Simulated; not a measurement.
# Simulated STM of Nb(310), part 3 of 4

What would an STM show on Nb(310) at several biases?

Plane-wave DFT, PBEsol, built-in PAW (the session's first sound run).

So far, work function, upper face (eV): step 2 (relaxing the slab) 3.80; step 3 (band densities for the images) 3.80.

### 4. Another functional: hamiltonian.xc = "lda"

This step: plane-wave DFT, LDA, built-in PAW; Tersoff-Hamann images, but for the change named below.

The geometry is kept and the functional is LDA; other changes against the main runs: but for the change named below files.

input.yaml reads:

```yaml
crystal:
  lattice:
    - [3.3, 0.0, 0.0]
    - [-1.65, 5.21775814, 0.0]
    - [0.0, 0.0, 25.3484130228]
  atoms:
    - { symbol: Nb, position: [0.9, 0.8, 0.3353267123] }
    - { symbol: Nb, position: [0.2, 0.4, 0.3764950342] }
    - { symbol: Nb, position: [0.5, 0.0, 0.4176633561] }
    - { symbol: Nb, position: [0.8017989048, 0.6035176717, 0.454789244] }
    - { symbol: Nb, position: [0.1016427303, 0.2028856727, 0.4968647166] }
    - { symbol: Nb, position: [0.3975427615, 0.7942922094, 0.5386221011] }
    - { symbol: Nb, position: [0.6970311685, 0.3931604408, 0.5785347141] }
    - { symbol: Nb, position: [-0.0111425254, -0.0238343652, 0.6188927139] }
    - { symbol: Nb, position: [0.2931521357, 0.5846288442, 0.6497520319] }
kpoints:
  mp_grid: { grid: [20, 12, 1] }
hamiltonian:
  xc: lda
scf:
  occupations: { method: fermi_dirac, width: 0.05 }
  convergence: { dr2_threshold: 1.0e-09 }
  n_extra_bands: 20
efield:
  axis: 3
  dipole_correction: true
  ramp_position: 0.97
  ramp_width: 0.06
output:
  band_densities: [{ e_range: [-0.7, 0] }, { e_range: [0, 0.7] }]
  write_potential: true
  write_density: true
  volumetric_format: npy
```

Run with:

```bash
> dft run input.yaml --threads 4 --pin off --max-ram 6144MiB --backend cpu --events-out ev --progress --plain --runs-dir out
```

Numbers of over 12 decimals in the logs are rounded to 6 here.

Log:

```text
[...]
Crystal: 9 atoms, lattice volume = 436.464 Å³
Basis set: ecut = 420 eV, 8569 PW (Γ)
Bands: 79, of which v1, the nominal top of the filled ones, is band 59 counted from 1 (58 counted from 0)
Symmetry: 1 space group operations
[...]
k-points: 122 of 240 (time reversal used)
[...]
SCF iter   1: F=—  HF=-39977.423412 eV  |F-HF|=—  |Δ(HF+E_count)|=         —  Δρ=1.00e-2  dr2=6.50e0  ethr=1.77e-3  p=-0.023 e·Å  D=-9.70e-3 V/Å  ΔV_dip=0.25 eV  dr2_dipole=3.14e-2  V_vac-E_F(+/−)=4.50/4.26 eV  ⟨swp⟩=8.6  Hψ=43796  notcnv=0  defer=330
[...]
SCF iter  11: F=-39977.214863 eV  HF=-39977.214863 eV  |F-HF|=2.40e-10  |Δ(HF+E_count)|=  5.82e-10  Δρ=1.35e-7  dr2=3.02e-10  ethr=1.00e-12  p=-0.014 e·Å  D=-5.99e-3 V/Å  ΔV_dip=0.15 eV  dr2_dipole=5.60e-14  V_vac-E_F(+/−)=3.99/3.84 eV  ⟨swp⟩=2.0  Hψ=17273  notcnv=0
SCF 1 converged in 11 iterations: F = -39977.214863 eV  dr2 = 3.02e-10
[...]
SCF converged after 11 iterations
Free energy (F): -39977.214863 eV
[...]
Internal energy: -39977.111104 eV  (E = F + TS)
E sigma→0 (E₀):  -39977.162984 eV
Entropy (-TS):   -0.103759 eV (-11.529 meV/atom)
Fermi energy:    4.199208 eV
Dipole field:    D = -0.005988 V/Å  (p = -0.014442 e·Å, saw-weighted, corrected)
Work function:   Φ+ = 3.9888 eV   Φ− = 3.8370 eV
[...]
--- Band table (eV; the first three rows and the last of 122) ---
  k-point 0: bands = [... 55 lower, 4.1099, 4.1155, 4.1968, 4.3975, 4.4898, 4.5363, 4.9005, 4.9027, ... 16 higher]
  k-point 1: bands = [... 55 lower, 4.1407, 4.2376, 4.2678, 4.4703, 4.5068, 4.5309, 4.8861, 4.9601, ... 16 higher]
  k-point 2: bands = [... 55 lower, 4.1581, 4.2419, 4.3260, 4.4361, 4.4934, 4.7321, 4.9026, 4.9977, ... 16 higher]
  k-point 121: bands = [... 55 lower, 3.7202, 3.8789, 3.9509, 4.3722, 4.4691, 4.6835, 4.7525, 5.3644, ... 16 higher]
--- Band densities, each state counted as filled ---
  window                                       electrons  max residual (eV)  cut levels
  e_range: [-0.7, 0]                            8.375000             2.7e-6           0
  e_range: [0, 0.7]                             7.083333             4.9e-4           0
```

Run time: 3 min. Hardware: 4 threads of Intel Xeon Platinum 8259CL at 2.50GHz (Skylake/Cascade Lake), shared host; peak memory 4.1 GiB; 12 min of CPU time.

Numbers from this step:

- energy at zero smearing: -39977.1630 eV
- work function, upper face: 3.989 eV
- work function, lower face: 3.837 eV
- dipole along the normal: -0.01444 e·Å
- decay constant at -0.7 V: 1.045 Å⁻¹
- decay constant at +0.7 V: 0.9964 Å⁻¹
- step between the vacuum levels: 0.1518 eV

Tip height over the top atom over a1 and a2. Constant current at the density 5.128e-04 e/Å^3, sample bias -0.7 V.

Values in Å, 12 rows by 16 columns, each cell a mean:
```
2.91 2.91 2.90 2.90 2.89 2.89 2.89 2.88 2.88 2.89 2.89 2.90 2.90 2.91 2.91 2.91
3.00 3.00 2.99 2.99 2.99 2.98 2.98 2.98 2.98 2.98 2.99 2.99 3.00 3.00 3.00 3.00
3.08 3.08 3.08 3.07 3.07 3.07 3.07 3.07 3.07 3.07 3.08 3.08 3.08 3.08 3.08 3.08
3.14 3.14 3.14 3.14 3.14 3.14 3.14 3.14 3.14 3.14 3.14 3.14 3.14 3.13 3.13 3.14
3.16 3.16 3.16 3.17 3.17 3.17 3.17 3.16 3.16 3.16 3.15 3.15 3.15 3.15 3.15 3.15
3.14 3.14 3.15 3.15 3.15 3.15 3.15 3.14 3.14 3.13 3.13 3.13 3.12 3.13 3.13 3.13
3.08 3.08 3.08 3.09 3.09 3.08 3.08 3.07 3.07 3.06 3.06 3.06 3.06 3.06 3.06 3.07
2.99 2.99 2.99 2.99 2.99 2.99 2.98 2.98 2.97 2.97 2.96 2.96 2.96 2.97 2.97 2.98
2.89 2.89 2.89 2.89 2.89 2.88 2.87 2.87 2.86 2.86 2.86 2.86 2.86 2.87 2.87 2.88
2.80 2.80 2.80 2.80 2.79 2.79 2.78 2.78 2.78 2.77 2.77 2.78 2.78 2.78 2.79 2.79
2.78 2.78 2.78 2.77 2.77 2.77 2.76 2.76 2.76 2.76 2.76 2.76 2.76 2.77 2.77 2.78
2.82 2.82 2.81 2.81 2.81 2.80 2.80 2.79 2.79 2.79 2.80 2.80 2.81 2.81 2.81 2.82
```
Columns: a1 from 0 to 0.958; rows upwards: a2 from 0 to 0.95.

Tip height over the top atom over a1 and a2. Constant current at the density 7.506e-04 e/Å^3, sample bias +0.7 V.

Ten even steps from '_' (2.75 Å) to '@' (3.19 Å):
```
++++++++++========------------========++++++++++
**********++++++++========++++++++**************
##########********++++++**********##############
%%%%%%%%########**********######%%%%%%%%%%%%%%%%
@@@@%%%%%%%%################%%%%%%@@@@@@@@@@@@@@
@@@@@@%%%%%%############%%%%%%@@@@@@@@@@@@@@@@@@
@@@@%%%%%%%%##########%%%%%%@@@@@@@@@@@@@@@@@@@@
@@%%%%%%################%%%%%%@@@@@@@@@@@@@@@@@@
%%########********########%%%%%%%%@@@@@@@@%%%%%%
##********++++++********##########%%%%%%########
++++++++========++++++++************************
====--------------==========++++++++++++++======
::::::::::::::::::------------------------------
::::::::::::::::::::..........................::
......................__________________........
................__________________________......
..................______________________........
::::::::::::........______________........::::::
----------::::::::................::::::::------
==========--------::::::::::::::--------========
```
Columns: a1 from 0 to 0.958; rows upwards: a2 from 0 to 0.95.

The work function comes to 3.99 eV, +0.19 eV from the first level.

### 5. Another functional: hamiltonian.xc = "r2scan"

This step: plane-wave DFT, r2SCAN, built-in PAW; Tersoff-Hamann images, but for the change named below.

The geometry is kept and the functional is r2SCAN; other changes against the main runs: but for the change named below files and cutoff 420 → 500.

Changes to input.yaml since step 4:

```diff
@@ -18,3 +18,3 @@
 hamiltonian:
-  xc: lda
+  xc: r2scan
 scf:
```

Log:

```text
[...]
Crystal: 9 atoms, lattice volume = 436.464 Å³
Basis set: ecut = 500 eV, 10945 PW (Γ), exchange–correlation on 100×160×768 points (64 copies of the dense FFT grid, shifted against one another)
Bands: 79, of which v1, the nominal top of the filled ones, is band 59 counted from 1 (58 counted from 0)
Symmetry: 1 space group operations
[...]
k-points: 122 of 240 (time reversal used)
[...]
SCF iter   1: F=—  HF=-41067.436284 eV  |F-HF|=—  |Δ(HF+E_count)|=         —  Δρ=1.10e-2  dr2=7.47e0  dr2_τ=1.90e-1  ethr=1.77e-3  p=-0.023 e·Å  D=-9.70e-3 V/Å  ΔV_dip=0.25 eV  dr2_dipole=4.06e-2  V_vac-E_F(+/−)=4.20/3.95 eV  ⟨swp⟩=8.6  Hψ=44387  notcnv=0  defer=458
[...]
SCF iter  11: F=-41067.200052 eV  HF=-41067.200052 eV  |F-HF|=1.75e-10  |Δ(HF+E_count)|=   4.31e-9  Δρ=2.86e-7  dr2=9.74e-10  dr2_τ=3.86e-11  ethr=1.00e-12  p=-0.017 e·Å  D=-7.05e-3 V/Å  ΔV_dip=0.18 eV  dr2_dipole=1.45e-10  V_vac-E_F(+/−)=3.69/3.51 eV  ⟨swp⟩=13.8  Hψ=40641  notcnv=0
SCF 1 converged in 11 iterations: F = -41067.200052 eV  dr2 = 9.74e-10
[...]
SCF converged after 11 iterations
Free energy (F): -41067.200052 eV
[...]
Internal energy: -41067.103828 eV  (E = F + TS)
E sigma→0 (E₀):  -41067.151940 eV
Entropy (-TS):   -0.096224 eV (-10.692 meV/atom)
Fermi energy:    4.490806 eV
Dipole field:    D = -0.007062 V/Å  (p = -0.017033 e·Å, saw-weighted, corrected)
Work function:   Φ+ = 3.6888 eV   Φ− = 3.5098 eV
[...]
--- Band table (eV; the first three rows and the last of 122) ---
  k-point 0: bands = [... 55 lower, 4.4111, 4.4310, 4.5389, 4.7642, 4.8426, 4.8904, 5.2608, 5.2639, ... 16 higher]
  k-point 1: bands = [... 55 lower, 4.4637, 4.5772, 4.6006, 4.8158, 4.8580, 4.9002, 5.2505, 5.3159, ... 16 higher]
  k-point 2: bands = [... 55 lower, 4.4780, 4.5761, 4.6691, 4.7736, 4.8376, 5.0897, 5.2487, 5.3678, ... 16 higher]
  k-point 121: bands = [... 55 lower, 3.9161, 4.1028, 4.1966, 4.6946, 4.7397, 4.9617, 5.0434, 5.7067, ... 16 higher]
--- Band densities, each state counted as filled ---
  window                                       electrons  max residual (eV)  cut levels
  e_range: [-0.7, 0]                            7.991667             5.6e-6           0
  e_range: [0, 0.7]                             6.750000             4.8e-4           0
```

Run time: 5.2 min. Hardware: 4 threads; peak memory 5.7 GiB.

This step gave:

| Quantity | Value |
| --- | --- |
| energy at zero smearing | -41067.1519 eV |
| work function, upper face | 3.689 eV |
| work function, lower face | 3.510 eV |
| dipole along the normal | -0.01703 e·Å |
| decay constant at -0.7 V | 1.017 Å⁻¹ |
| decay constant at +0.7 V | 0.9745 Å⁻¹ |
| step between the vacuum levels | 0.1790 eV |

Tip height over the top atom over a1 and a2. Constant current at the density 5.324e-04 e/Å^3, sample bias -0.7 V.

Ten even steps from '_' (2.79 Å) to '@' (3.15 Å):
```
------------::::::::::::::::::::::::::------------
====================--------======================
**********++++++++++++++++++++++++++**************
################************######################
%%%%%%%%%%%%%%%%%%%%%%%%%%%%%%%%%%%%%%%%%%%%%%%%%%
@@@@@@@@@@@@@@@@@@@@@@@@@@@@@@@@@@@@@@@@@@@@@@@@@@
@@@@@@@@@@@@@@@@@@@@@@@@@@@@@@@@@@@@@@@@@@@@@@@@@@
@@@@@@@@@@@@@@@@@@@@@@@@@@@@@@@@@@@@@@@@@@@@@@@@@@
@@@@@@@@@@@@@@@@@@@@@@@@@@@@@@@@@@@@@@@@@@@@@@@@@@
@@@@@@@@@@@@@@@@@@@@@@@@@@%%%%%%%%%%%%%%%%%%%%%%%%
##%%%%%%%%%%%%%%%%%%%%############################
**************************************************
++++++++++++++++++++++++====================++++++
--------------------------------------------------
::::::::::::::::::............................::::
__________________________________________________
__________________________________________________
__________________________________________________
__________________________________________________
::::..............................................
```
Columns: a1 from 0 to 0.96; rows upwards: a2 from 0 to 0.95.

Tip height over the top atom over a1 and a2. Constant current at the density 7.558e-04 e/Å^3, sample bias +0.7 V.

Ten even steps from '0' (2.78 Å) to '9' (3.20 Å):
```
6655555444433444445555666
7766665555544555566667777
8877776665555666677788888
8888777666666677788889999
9988877766677778889999999
9988877766777788999999999
9888776666677788999999999
8877666666667788899999998
7766555555566777888888887
6554444444555667777777766
4433333333444555666665555
3222222222333344444444333
1111111111222222222222222
1000000011111111111111111
0000000000000000000000000
1111111000000000000000001
1111111110000000000001111
2222222111110000011112222
3333333222211111222233333
4444444333322223333444444
```
Columns: a1 from 0 to 0.96; rows upwards: a2 from 0 to 0.95.

The work function comes to 3.69 eV, -0.11 eV from the first level.

### 6. The same run with other settings

This step: plane-wave DFT, PBEsol, built-in PAW; Tersoff-Hamann images.

A run with a changed input: it repeats the earlier run that gave the images with kpoints.mp_grid.grid from [20, 12, 1] to [5, 3, 1]; its output block differs too.

Changes to input.yaml since step 5:

```diff
@@ -16,5 +16,5 @@
 kpoints:
-  mp_grid: { grid: [20, 12, 1] }
+  mp_grid: { grid: [5, 3, 1] }
 hamiltonian:
-  xc: r2scan
+  xc: pbesol
 scf:
```

Log:

```text
[...]
Crystal: 9 atoms, lattice volume = 436.464 Å³
Basis set: ecut = 420 eV, 8569 PW (Γ)
Bands: 79, of which v1, the nominal top of the filled ones, is band 59 counted from 1 (58 counted from 0)
Symmetry: 1 space group operations
[...]
k-points: 8 of 15 (time reversal used)
[...]
SCF iter   1: F=—  HF=-40453.504840 eV  |F-HF|=—  |Δ(HF+E_count)|=         —  Δρ=9.56e-3  dr2=6.50e0  ethr=1.77e-3  p=-0.023 e·Å  D=-9.70e-3 V/Å  ΔV_dip=0.25 eV  dr2_dipole=3.61e-2  V_vac-E_F(+/−)=4.33/4.08 eV  ⟨swp⟩=9.1  Hψ=2901  notcnv=0  defer=13
[...]
SCF iter  12: F=-40453.283287 eV  HF=-40453.283287 eV  |F-HF|=7.28e-11  |Δ(HF+E_count)|=   1.04e-9  Δρ=1.48e-7  dr2=3.92e-10  ethr=1.00e-12  p=-0.017 e·Å  D=-7.24e-3 V/Å  ΔV_dip=0.18 eV  dr2_dipole=2.47e-11  V_vac-E_F(+/−)=3.86/3.67 eV  ⟨swp⟩=12.8  Hψ=2076  notcnv=0
SCF 1 converged in 12 iterations: F = -40453.283287 eV  dr2 = 3.92e-10
[...]
SCF converged after 12 iterations
Free energy (F): -40453.283287 eV
[...]
Internal energy: -40453.183868 eV  (E = F + TS)
E sigma→0 (E₀):  -40453.233577 eV
Entropy (-TS):   -0.099418 eV (-11.046 meV/atom)
Fermi energy:    4.345101 eV
Dipole field:    D = -0.007249 V/Å  (p = -0.017486 e·Å, saw-weighted, corrected)
Work function:   Φ+ = 3.8579 eV   Φ− = 3.6742 eV
[...]
--- Band table (eV; the first three rows and the last of 8) ---
  k-point 0: bands = [... 55 lower, 4.2668, 4.2736, 4.3636, 4.5688, 4.6518, 4.7052, 5.0611, 5.0669, ... 16 higher]
  k-point 1: bands = [... 55 lower, 4.1856, 4.2147, 4.3388, 4.4370, 4.5880, 4.9295, 5.0892, 5.2954, ... 16 higher]
  k-point 2: bands = [... 55 lower, 3.7329, 3.9643, 4.0388, 4.2351, 4.4692, 4.6214, 4.7671, 5.1255, ... 16 higher]
  k-point 7: bands = [... 55 lower, 3.8593, 3.9791, 4.2010, 4.2867, 4.4284, 4.6182, 4.8234, 5.1756, ... 16 higher]
--- Band densities, each state counted as filled ---
  window                                       electrons  max residual (eV)  cut levels
  e_range: [-0.7, 0]                            8.533333             5.3e-6           0
  e_range: [0, 0.7]                             6.400000             4.9e-5           0
```

The job ended after 14 s (4 threads; peak memory 1.1 GiB).

| quantity | this run | earlier run | difference |
| --- | --- | --- | --- |
| work function, upper face (eV) | 3.858 | 3.799 | 0.059 |
| work function, lower face (eV) | 3.674 | 3.640 | 0.035 |
| dipole along the normal (e·Å) | -0.01749 | -0.01513 | -0.0024 |
| decay constant at -0.7 V (Å⁻¹) | 0.9995 | 1.018 | -0.019 |
| corrugation at -0.7 V, setpoint from 3 Å (Å) | 0.4842 | 0.4069 | 0.077 |
| decay constant at +0.7 V (Å⁻¹) | 1.029 | 0.9700 | 0.059 |
| corrugation at +0.7 V, setpoint from 3 Å (Å) | 0.2821 | 0.4492 | -0.17 |

What moves beyond 0.01 in its unit (for the dipole 0.5 % and 5e-5 e·Å, for corrugations under 0.1 Å a tenth of their size): dipole along the normal (-0.00235 e·Å), corrugation at +0.7 V, setpoint from 3 Å (-0.167 Å), corrugation at -0.7 V, setpoint from 3 Å (+0.0773 Å), work function, upper face (+0.0593 eV) and decay constant at +0.7 V (+0.0589 Å⁻¹), among others.

The change shows in the results, which are not taken further.

[end of part 3 of 4]

[Logs are printed without paths, hosts, clocks, repeated set-up lines and the standing remarks that a program may print on its own settings, such as how far it seeks lower states.]

[Hosts, paths, dates, database ids (printed as entryN), source tags and the programs' standing remarks are cut or masked in the printed files.]
